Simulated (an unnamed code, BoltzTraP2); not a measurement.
# Strain and the band edges of LuAlN2 (invented, CuAu-ordered zincblende type)

Wanted: volume and shear deformation potentials of LuAlN2 (invented, CuAu-ordered zincblende type), with elastic constants from the same runs. The cell was relaxed beforehand at this level; its volume lies 17.2 % under that of the starting entry.

Main program and level: unnamed code; DFT PBE, scalar-relativistic, plane waves, PAW.

## 1. The starting structure

Symmetry: P-4m2, No. 115, tetragonal system. The conventional cell has a = 3.380 Å, b = 3.380 Å, c = 4.771 Å, α = 90.00°, β = 90.00°, γ = 90.00°. Nearest to Al lie 4 N at 1.97 Å. Lu has 4 N at 2.18 Å nearest. N has 2 Al at 1.97 Å and 2 Lu at 2.18 Å nearest. Farther neighbours and most contacts between anions are not listed.

## 2. Tight relaxation

The runs that follow take small differences, which need a base closer to rest than an ordinary relaxation gives.

input.yaml reads:

```yaml
crystal:
  lattice:
    - [3.3795546687, 0.0, 0.0]
    - [0.0, 3.3795546687, 0.0]
    - [0.0, 0.0, 4.7708141388]
  atoms:
    - { symbol: Al, position: [0.0, 0.0, 0.0] }
    - { symbol: Lu, position: [0.5, 0.5, 0.5] }
    - { symbol: "N", position: [0.0, 0.5, 0.2117866484] }
    - { symbol: "N", position: [0.5, 0.0, 0.7882133516] }
kpoints:
  mp_grid: { grid: [8, 8, 6] }
hamiltonian:
  xc: pbe
scf:
  occupations: { method: fixed }
output:
  forces: true
  stress: true
  eigenvalues: true
relax:
  adjacent_minimum: "off"
  f_tol: 0.001
  max_steps: 60
  cell: { stress_tol: 0.01 }
```

Launch:

```
$ dft run input.yaml --threads 2 --pin off --max-ram 5120MiB --backend cpu --events-out ev --progress --plain --runs-dir out
```

Numbers of over 12 decimals in the logs are rounded to 6 here.

Log:

```text
Engine: dft, x86_64-unknown-linux-gnu
Pseudopotentials: kind: paw
Pseudopotential: Al, paw, valence charge 3, recommended cutoff 420 eV (normal), Al.paw
Pseudopotential: Lu, paw, valence charge 25, recommended cutoff 420 eV (normal), Lu.paw
Pseudopotential: N, paw, valence charge 5, recommended cutoff 420 eV (normal), N.paw
Functional definition: PBE
  parameter kappa = 0.804
[...]
F+E_penalty+E_count = -16042.94470069 eV   max|allowed force component| = 2.624e-5 eV/Å   (the final SCF, on the basis selected at the relaxed cell)
  cell:  # Å, volume = 54.4824 Å³
    - [3.379150, 0.0, 0]
    - [0.0, 3.379150, 0.0]
    - [0, 0.0, 4.771353]
  atoms:
    - { symbol: Al, position: [0, 0.0, 0.0] }
    - { symbol: Lu, position: [0.5, 0.5, 0.500000] }
    - { symbol: N, position: [0, 0.5, 0.211770] }
    - { symbol: N, position: [0.5, 0.0, 0.788230] }
[key lines of the parts left out:]
SCF converged after 9 iterations
Free energy (F): -16042.944701 eV
Fermi energy:    10.722380 eV
P = ⅓ Tr σ = 0.0001 GPa (0.001 kbar)
```

The job ended after 30 s (2 threads of Intel Xeon Platinum 8488C (Sapphire Rapids), shared host; peak memory 0.47 GiB).

Little changed from the start: no atom moved by 0.005 Å and no cell edge by 0.1 %.

Numbers from this step:

```
free energy                         : -16042.9447 eV
pressure                            : 1.17e-4 GPa
energy per atom                     : -4010.7362 eV
volume per atom                     : 13.62 Å³
VBM k                               : -0.5, -0.5, 0
CBM k                               : 0, 0, 0
gap on the ground-state mesh        : 1.487 eV
direct gap on the ground-state mesh : 2.710 eV
```

## 3. Effective masses

Central differences along 13 directions give the curvature at each extremum. Two step lengths are used, which the caption names.

input.yaml reads:

```yaml
crystal:
  lattice:
    - [3.379150351, 0.0, 0.0]
    - [0.0, 3.379150351, 0.0]
    - [0.0, 0.0, 4.7713531308]
  atoms:
    - { symbol: Al, position: [0.0, 0.0, 0.0] }
    - { symbol: Lu, position: [0.5, 0.5, 0.5] }
    - { symbol: "N", position: [0.0, 0.5, 0.2117702071] }
    - { symbol: "N", position: [0.5, 0.0, 0.7882297929] }
kpoints:
  mp_grid: { grid: [8, 8, 6] }
hamiltonian:
  xc: pbe
scf:
  occupations: { method: gaussian, width: 0.01 }
  n_extra_bands: 10
output:
  eigenvalues: true
  eigenstates:
    kpoints:
      - [0.0, 0.0, 0.0]
      - [0.004302468, 0.0, 0.0]
      - [0.0, 0.004302468, 0.0]
      - [0.0, 0.0, 0.006075075]
      - [0.003042304, 0.003042304, 0.0]
      - [0.003042304, -0.003042304, 0.0]
      - [0.003042304, 0.0, 0.004295727]
      - [0.003042304, 0.0, -0.004295727]
      [... 151 more points cut here ...]
checkpoint:
  read: start.run
  write: ck
  compress: false
  write_wavefunctions: false
  write_every: 100000
```

Log:

```text
Warning: checkpoint.read: basis.xc_grid differs: saved 2, current 1 (points along each axis for each point of the dense box; where the key is left out runs that use forces, runs that use the stress, dielectric runs by a finite field, finite-displacement phonons, runs of phonons.displacement_patterns under a GGA or a meta-GGA, phonons by method: dfpt, dielectric runs by the response, runs on support functions, runs on [...]
[...]
--- Band table (eV; the first three rows and the last of 60) ---
  k-point 0: bands = [... 15 lower, 8.7593, 9.1829, 9.4993, 9.4993, 12.2090, 12.2468, 16.0801, 17.8252, ... 6 higher]
  k-point 1: bands = [... 15 lower, 8.5645, 8.8013, 9.7334, 9.7334, 12.5431, 12.8336, 16.1038, 17.8444, ... 6 higher]
  k-point 2: bands = [... 15 lower, 8.3209, 8.3209, 10.0580, 10.0580, 13.4539, 13.9997, 15.7389, 17.8837, ... 6 higher]
  k-point 59: bands = [... 15 lower, 8.7451, 9.0667, 9.0667, 9.2732, 13.6627, 13.6627, 15.1961, 18.4243, ... 6 higher]
[key lines of the parts left out:]
SCF converged after 6 iterations
Free energy (F): -16042.944665 eV
Fermi energy:    11.465672 eV
```

The job ended after 11 s (2 threads; peak memory 0.46 GiB; 21 s of CPU time).

Numbers from this step:

```yaml
gap: 1.487 eV
least_direct_gap_at_the_extrema: 2.710 eV
```

Principal masses from central differences at 0.008 and 0.03 1/Å; none where several bands meet, where no mass tensor could be fitted or where the gap at the point is too small for a parabola. Band extrema:

```
      band  point    k1    k2    k3  valleys in the zone  degeneracy  E - E_VBM (eV)  direct gap there (eV)  m1 (m_e)  m2 (m_e)  m3 (m_e)  DOS mass of one valley (m_e)  conductivity mass (m_e)  non-parabolicity (1/eV)
conduction      Γ     0     0     0                    1           1           1.487                   2.71     0.272     0.272     0.895                         0.404                    0.354                        -
   valence      M  -0.5  -0.5     0                    1           1               0                  2.996     0.763      2.35      2.35                          1.62                     1.39                        -
   valence      Z     0     0  -0.5                    1           2         -0.5307                  4.324         -         -         -                             -                        -                        -
```

The refined gap is 1.487 eV, within a few meV of the value on the ground-state mesh. Spin–orbit coupling is left out, and with these heavy atoms it can move the edges and change the masses.

## 4. Strained cell: uniform, +0.5 %

Uniform scaling of the cell gives the volume potentials and the stiffness against it.

The cell differs from the one that the last finished run ended in (a 3.379 → 3.396 Å, b 3.379 → 3.396 Å, c 4.771 → 4.795 Å).

input.yaml reads:

```yaml
crystal:
  lattice:
    - [3.3960461027, 0.0, 0.0]
    - [0.0, 3.3960461027, 0.0]
    - [0.0, 0.0, 4.7952098965]
  atoms:
    - { symbol: Al, position: [0.0, 0.0, 0.0] }
    - { symbol: Lu, position: [0.5, 0.5, 0.5] }
    - { symbol: "N", position: [0.0, 0.5, 0.2117702071] }
    - { symbol: "N", position: [0.5, 0.0, 0.7882297929] }
kpoints:
  mp_grid: { grid: [6, 6, 6] }
hamiltonian:
  xc: pbe
scf:
  occupations: { method: gaussian, width: 0.01 }
  n_extra_bands: 7
output:
  forces: true
  stress: true
  eigenvalues: true
  eigenstates: { kpoints: [[0.0, 0.0, 0.0], [0.5, 0.5, 0.0]] }
  write_potential: true
  volumetric_format: npy
relax:
  adjacent_minimum: "off"
  f_tol: 0.002
  max_steps: 30
```

Log:

```text
[...]
k-point 39: bands = [... 15 lower, 8.5674, 8.8644, 8.8644, 9.0653, 13.4432, 13.4432, 14.9719, 18.1386, ... 3 higher]
--- Relaxed structure (3 steps of the walk, 3 accepted, 0 SCFs on fresh bases) ---
  F+E_penalty+E_count = -16042.93833358 eV   max|allowed force component| = 5.761e-6 eV/Å
  atoms:
    - { symbol: Al, position: [0, 0.0, 0.0] }
    - { symbol: Lu, position: [0.5, 0.5, 0.5] }
    - { symbol: N, position: [0, 0.5, 0.212247] }
    - { symbol: N, position: [0.5, 0.0, 0.787753] }
[key lines of the parts left out:]
SCF converged after 6 iterations
Free energy (F): -16042.938334 eV
Fermi energy:    11.214902 eV
P = ⅓ Tr σ = -2.1371 GPa (-21.371 kbar)
```

It took 12 s on 2 threads; peak memory 0.46 GiB; 22 s of CPU time.

No atom moved by 0.005 Å in the relaxation.

A gap read on the k-mesh alone can miss the band edges.

From the run's Fermi level; bands 1 to 19 are filled. Levels at the listed points:

```
 k1   k2  k3  band 17 (eV)  band 18 (eV)  band 19 (eV)  band 20 (eV)  band 21 (eV)  band 22 (eV)
  0    0   0        -2.219        -1.912        -1.912        0.7195         0.838         4.609
0.5  0.5   0        -2.688        -2.688       -0.7195         2.287         2.468         2.468
```

The pressure is -2.14 GPa.

## 5. Strained cell: uniform, -0.5 %

The same strain reversed: the difference of the two runs gives the linear term.

The cell differs from the one that the last finished run ended in (a 3.396 → 3.362 Å, b 3.396 → 3.362 Å, c 4.795 → 4.747 Å).

Edit input.yaml of step 4 so:

```diff
@@ -2,5 +2,5 @@
   lattice:
-    - [3.3960461027, 0.0, 0.0]
-    - [0.0, 3.3960461027, 0.0]
-    - [0.0, 0.0, 4.7952098965]
+    - [3.3622545992, 0.0, 0.0]
+    - [0.0, 3.3622545992, 0.0]
+    - [0.0, 0.0, 4.7474963652]
   atoms:
```

Log:

```text
[...]
Crystal: 4 atoms, lattice volume = 53.669 Å³
Basis set: ecut = 420 eV, 1055 PW (Γ), exchange–correlation on 48×48×64 points (8 copies of the dense FFT grid, shifted against one another)
Bands: 26, of which v1, the nominal top of the filled ones, is band 19 counted from 1 (18 counted from 0)
Symmetry: 8 space group operations
[...]
k-point 39: bands = [... 15 lower, 8.9276, 9.2743, 9.2743, 9.4864, 13.8864, 13.8864, 15.4242, 18.7153, ... 3 higher]
--- Relaxed structure (3 steps of the walk, 3 accepted, 0 SCFs on fresh bases) ---
  F+E_penalty+E_count = -16042.93828332 eV   max|allowed force component| = 1.482e-5 eV/Å
  atoms:
    - { symbol: Al, position: [0, 0.0, 0] }
    - { symbol: Lu, position: [0.5, 0.5, 0.5] }
    - { symbol: N, position: [0, 0.5, 0.211281] }
    - { symbol: N, position: [0.5, 0.0, 0.788719] }
[key lines of the parts left out:]
SCF converged after 6 iterations
Free energy (F): -16042.938283 eV
Fermi energy:    11.699875 eV
P = ⅓ Tr σ = 2.2706 GPa (22.706 kbar)
```

Wall time 10 s (2 threads); peak memory 0.45 GiB.

No atom moved by 0.005 Å in the relaxation.

From the run's Fermi level; bands 1 to 19 are filled. Levels at the listed points:

```
 k1   k2  k3  band 17 (eV)  band 18 (eV)  band 19 (eV)  band 20 (eV)  band 21 (eV)  band 22 (eV)
  0    0   0        -2.325        -1.999        -1.999        0.7445        0.7882         4.641
0.5  0.5   0        -2.805        -2.805       -0.7445         2.239          2.48          2.48
```

The pressure is 2.27 GPa.

## 6. Strained cell: along x, +0.5 %

A stretch along x gives the potentials and stresses for that axis.

The cell differs from the one that the last finished run ended in (a 3.362 → 3.396 Å, b 3.362 → 3.379 Å, c 4.747 → 4.771 Å).

Edit input.yaml of step 5 so:

```diff
@@ -2,5 +2,5 @@
   lattice:
-    - [3.3622545992, 0.0, 0.0]
-    - [0.0, 3.3622545992, 0.0]
-    - [0.0, 0.0, 4.7474963652]
+    - [3.3960461027, 0.0, 0.0]
+    - [0.0, 3.379150351, 0.0]
+    - [0.0, 0.0, 4.7713531308]
   atoms:
```

Log:

```text
[...]
Crystal: 4 atoms, lattice volume = 54.755 Å³
Basis set: ecut = 420 eV, 1059 PW (Γ), exchange–correlation on 48×48×64 points (8 copies of the dense FFT grid, shifted against one another)
Bands: 26, of which v1, the nominal top of the filled ones, is band 19 counted from 1 (18 counted from 0)
Symmetry: 4 space group operations
[...]
--- Relaxed structure (4 steps of the walk, 4 accepted, 0 SCFs on fresh bases) ---
  F+E_penalty+E_count = -16042.94289344 eV   max|allowed force component| = 5.950e-4 eV/Å
  atoms:
    - { symbol: Al, position: [0, 0, -7.008002894033101e-5] }
    - { symbol: Lu, position: [0.5, 0.500000, 0.499511] }
    - { symbol: N, position: [0, 0.500000, 0.212106] }
    - { symbol: N, position: [0.5, 0, 0.788453] }
[key lines of the parts left out:]
SCF converged after 6 iterations
Free energy (F): -16042.942893 eV
Fermi energy:    11.381271 eV
P = ⅓ Tr σ = -0.7312 GPa (-7.312 kbar)
```

The job ended after 20 s (2 threads; peak memory 0.47 GiB; 38 s of CPU time).

No atom moved by 0.005 Å in the relaxation.

From the run's Fermi level; bands 1 to 19 are filled. Levels at the listed points:

```
 k1   k2  k3  band 17 (eV)  band 18 (eV)  band 19 (eV)  band 20 (eV)  band 21 (eV)  band 22 (eV)
  0    0   0        -2.256         -1.97         -1.93         0.732        0.8036         4.616
0.5  0.5   0        -2.733        -2.723        -0.732          2.28         2.447         2.479
```

## 7. Strained cell: along x, -0.5 %

The opposite sign, so that central differences cancel the even orders.

The cell differs from the one that the last finished run ended in (a 3.396 → 3.362 Å).

Edit input.yaml of step 6 so:

```diff
@@ -2,3 +2,3 @@
   lattice:
-    - [3.3960461027, 0.0, 0.0]
+    - [3.3622545992, 0.0, 0.0]
     - [0.0, 3.379150351, 0.0]
```

Log:

```text
[...]
Crystal: 4 atoms, lattice volume = 54.210 Å³
Basis set: ecut = 420 eV, 1055 PW (Γ), exchange–correlation on 48×48×64 points (8 copies of the dense FFT grid, shifted against one another)
Bands: 26, of which v1, the nominal top of the filled ones, is band 19 counted from 1 (18 counted from 0)
Symmetry: 4 space group operations
[...]
--- Relaxed structure (4 steps of the walk, 4 accepted, 0 SCFs on fresh bases) ---
  F+E_penalty+E_count = -16042.94288203 eV   max|allowed force component| = 8.103e-5 eV/Å
  atoms:
    - { symbol: Al, position: [0.0, 0.0, 9.123805079890176e-5] }
    - { symbol: Lu, position: [0.5, 0.5, 0.500499] }
    - { symbol: N, position: [0.0, 0.5, 0.211404] }
    - { symbol: N, position: [0.5, 0.0, 0.788006] }
[key lines of the parts left out:]
SCF converged after 6 iterations
Free energy (F): -16042.942882 eV
Fermi energy:    11.543331 eV
P = ⅓ Tr σ = 0.7409 GPa (7.409 kbar)
```

The job ended after 18 s (2 threads; peak memory 0.47 GiB; 34 s of CPU time).

Hardly anything moved in the relaxation; the energy changed by under 0.2 meV an atom.

From the run's Fermi level; bands 1 to 19 are filled. Levels at the listed points:

```
 k1   k2  k3  band 17 (eV)  band 18 (eV)  band 19 (eV)  band 20 (eV)  band 21 (eV)  band 22 (eV)
  0    0   0        -2.302        -1.994        -1.954        0.7463        0.7814          4.62
0.5  0.5   0        -2.783        -2.773       -0.7463         2.232         2.454         2.487
```

(Part 1 of 2 ends here.)

[Launcher and loader lines and one remark on files are left out of these logs.]

[Logs are printed without paths, hosts, clocks, repeated set-up lines and the standing remarks that a program may print on its own settings, such as how far it seeks lower states.]

[Hosts, paths, dates, database ids (printed as entryN), source tags and the programs' standing remarks are cut or masked in the printed files.]
